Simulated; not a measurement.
# What ZrPbO3 (model cell, started as cubic perovskite with Zr in the octahedra) distorts into, part 2 of 2

Wanted: the energy along a soft mode of ZrPbO3 (model cell, started as cubic perovskite with Zr in the octahedra) and the structure at the end.

DFT PBEsol, scalar-relativistic, plane waves, PAW; PAW set soft_1.

So far. Step 5 (Energy along the mode, all amplitudes (two of the runs …): The lowest of the steps tried is at 0.45 Å, 32.5 meV/atom below the parent; the bottom of the well need not coincide with a step. Step 7 (The new phase in its own primitive cell): The largest force component left is 0.038 meV/Å and the pressure is 0.007 GPa, within the tolerances set. The cell now holds 13.93 Å³/atom. The relaxed cell has a = 5.774, c = 8.359 Å (conventional setting).

### Step 8. Modes of the new phase, k-mesh 8×8×8 (continued)

Without the LO-TO term. Patterns of degenerate modes are one choice out of their space. The modes at Γ (shares of kinetic energy by element, %) (negative means imaginary):

| mode | frequency (cm⁻¹) | symmetry | Pb % | Zr % | O % |
| --- | --- | --- | --- | --- | --- |
| 1 | -97.2 | Eg | 16 | 0 | 84 |
| 2 | -97.2 | Eg | 16 | 0 | 84 |
| 3 | -89.0 | A2u | 29 | 6 | 65 |
| 4 | -59.1 | Eu | 29 | 8 | 63 |
| 5 | -59.1 | Eu | 29 | 8 | 63 |
| 6 | 0.0 | acoustic | 60 | 26 | 14 |
| 7 | 0.0 | acoustic | 60 | 26 | 14 |
| 8 | 0.0 | acoustic | 60 | 26 | 14 |
| 9 | 53.0 | B2g | 99 | 0 | 1 |
| 10 | 69.5 | Eg | 82 | 0 | 18 |
| 11 | 69.5 | Eg | 82 | 0 | 18 |
| 12 | 159.6 | Eu | 11 | 55 | 34 |
| 13 | 159.6 | Eu | 11 | 55 | 34 |
| 14 | 164.4 | A2u | 11 | 65 | 24 |
| 15 | 198.3 | Eu | 0 | 15 | 85 |
| 16 | 198.3 | Eu | 0 | 15 | 85 |
| 17 | 230.9 | B1u | 0 | 0 | 100 |
| 18 | 250.5 | A1g | 0 | 0 | 100 |
| 19 | 286.3 | A1u | 0 | 100 | 0 |
| 20 | 289.2 | Eu | 0 | 92 | 7 |
| 21 | 289.2 | Eu | 0 | 92 | 7 |
| 22 | 303.5 | Eg | 1 | 0 | 99 |
| 23 | 303.5 | Eg | 1 | 0 | 99 |
| 24 | 336.8 | B2g | 1 | 0 | 99 |
| 25 | 479.8 | Eu | 0 | 3 | 97 |
| 26 | 479.8 | Eu | 0 | 3 | 97 |
| 27 | 506.4 | A2u | 0 | 3 | 97 |
| 28 | 543.0 | B1g | 0 | 0 | 100 |
| 29 | 546.9 | A2g | 0 | 0 | 100 |
| 30 | 780.7 | A2g | 0 | 0 | 100 |

Displacements in mode 1 (-97.2 cm⁻¹), the largest set to 1:
```
Pb1  0.02  0.15  0.00
Pb2 -0.02 -0.15  0.00
Zr3  0.00  0.00  0.00
Zr4  0.00  0.00  0.00
O5   0.00  0.00 -0.63
O6   0.00  0.00  0.63
O7  -0.15  1.00  0.00
O8   0.15 -1.00  0.00
O9   0.00  0.00  0.47
O10  0.00  0.00 -0.47
```

Displacements in mode 24 (336.8 cm⁻¹), the largest set to 1:
```
Pb1  0.00  0.00 -0.06
Pb2  0.00  0.00  0.06
Zr3  0.00  0.00  0.00
Zr4  0.00  0.00  0.00
O5   1.00  1.00  0.00
O6  -1.00 -1.00  0.00
O7   0.00  0.00  0.00
O8   0.00  0.00  0.00
O9   1.00 -1.00  0.00
O10 -1.00  1.00  0.00
```

Optical modes at the zone centre, without and with the macroscopic field of the longitudinal modes; each column is sorted by frequency, so a row need not hold one and the same mode. Modes with and without the field, by row:

```
rank among optical modes  no field (cm⁻¹)  q along (1, 0, 0) (cm⁻¹)  q along (0, 0, 1) (cm⁻¹)
                       1            -97.2                     -97.2                     -97.2
                       2            -97.2                     -97.2                     -97.2
                       3              -89                       -89                     -59.1
                       4            -59.1                     -59.1                     -59.1
                       5            -59.1                        53                        53
                       6               53                      69.5                      69.5
                       7             69.5                      69.5                      69.5
                       8             69.5                      97.8                     103.1
                       9            159.6                     159.6                     159.6
                      10            159.6                     164.4                     159.6
                      11            164.4                     183.2                     198.3
                      12            198.3                     198.3                     198.3
                      13            198.3                     230.9                     230.9
                      14            230.9                     250.5                     250.5
                      15            250.5                     272.5                     286.3
                      16            286.3                     286.3                     289.2
                      17            289.2                     289.2                     289.2
                      18            289.2                     303.5                     303.5
                      19            303.5                     303.5                     303.5
                      20            303.5                     336.8                     336.8
                      21            336.8                     355.1                     356.1
                      22            479.8                     479.8                     479.8
                      23            479.8                     506.4                     479.8
                      24            506.4                       543                       543
                      25              543                     546.9                     546.9
                      26            546.9                     627.4                     659.8
                      27            780.7                     780.7                     780.7
```

Born charge (rows field, columns displacement) (e), principal values of the symmetric part by kind of site:

```
atom  atoms with these values    low  middle   high   mean
 Pb1                        2   3.41    3.41   4.35   3.72
 Zr3                        2   5.95    5.95   5.99   5.96
  O5                        4  -4.59   -2.73  -2.32  -3.21
  O7                        2  -4.89   -2.45  -2.45  -3.26
```

In full for O5:

```
-3.45  1.14  0.00
 1.14 -3.45  0.00
 0.00  0.00 -2.73
```

High-frequency dielectric tensor:

```
6.67 0.00 0.00
0.00 6.67 0.00
0.00 0.00 6.91
```

Transverse modes; imaginary modes are left out. Infrared lines, with heights relative to the strongest:

```csv
position (cm⁻¹),label,relative intensity
53,B2g,0.0
70,Eg,0.0
160,Eu,57
164,A2u,50
198,Eu,43
231,B1u,0.0
250,A1g,0.0
286,A1u,0.0
289,Eu,16
304,Eg,0.0
337,B2g,0.0
480,Eu,100
506,A2u,57
543,B1g,0.0
547,A2g,0.0
781,A2g,0.0
```

Before it was imposed, the acoustic sum rule was missed by 4.3e-5 eV/Å² and the charge sum rule by 0.020 e. Small misses are needed for a sound result but don't prove that mesh and cutoff are converged. The lowest optical mode is imaginary, 97.2i cm⁻¹, so the energy falls along it.

### Step 9. Summary of results

```json
{"unstable mode of the parent": "q = (-0.5, -0.5, -0.5), 182i cm⁻¹", "depth at the lowest point sampled": "32.5 meV/atom", "largest atomic shift at that point": "0.45 Å", "space group reached (within 0.01 Å)": "I4/mcm", "energy gained over the parent (first relaxation, on the mesh of the frozen mode)": "37.6 meV/atom", "volume per atom, phase reached": "13.9 Å³", "gap on the k-mesh, phase reached": "2.05 eV", "lowest optical zone-centre mode, phase reached": "-97.2 cm⁻¹", "highest optical mode at the zone centre (no LO-TO term), phase reached": "781 cm⁻¹"}
```

Along this mode the structure falls into I4/mcm, 37.6 meV/atom below the parent. At the parent's cell the well is 32.50 meV/atom deep on the steps tried, with its lowest point at a shift of 0.45 Å. Relaxing atoms and cell changes the gain by +5.09 meV/atom against the lowest step (energies at zero smearing). The new phase still has an imaginary mode at the zone centre of its cell, so it is a saddle point on the way to a lower structure. Of the 4 patterns followed to their end from this parent, this one ends 8.74 meV/atom above the lowest, Imma. Each path keeps the symmetry of its pattern, so a lower phase may lie along a pattern not tried. The q mesh stands for a supercell only 8.3 Å across, so branches between the solved wavevectors are rough. Spin-orbit coupling is left out, which can matter for the heavy elements here. The PAW files were made for PBE and serve the other functionals too. The starting cell was built on a prototype and not taken from a measurement, so the phase need not exist.

Measured cost of this study's runs, whether or not they are used above (PBEsol, ZrPbO3, cutoff 420 eV), all on 8 threads of Arm Neoverse V2, shared host:

| run | atoms | k-mesh | q-mesh | runs | wall time |
| --- | --- | --- | --- | --- | --- |
| DFPT phonons | 5 | 12×12×12 | 2×2×2 | 1 | 2.7 min |
| SCF | 10 | 8×8×8 | – | 2 | 1.6 to 3.1 s each |
| cell relaxation | 10 | 8×8×8 | – | 2 | 7.5 to 26 s each |
| DFPT phonons | 10 | 8×8×8 | – | 1 | 6.4 min |

[Logs are printed without paths, hosts, clocks, repeated set-up lines and the standing remarks that a program may print on its own settings, such as how far it seeks lower states.]

[Hosts, paths, dates, database ids (printed as entryN), source tags and the programs' standing remarks are cut or masked in the printed files.]
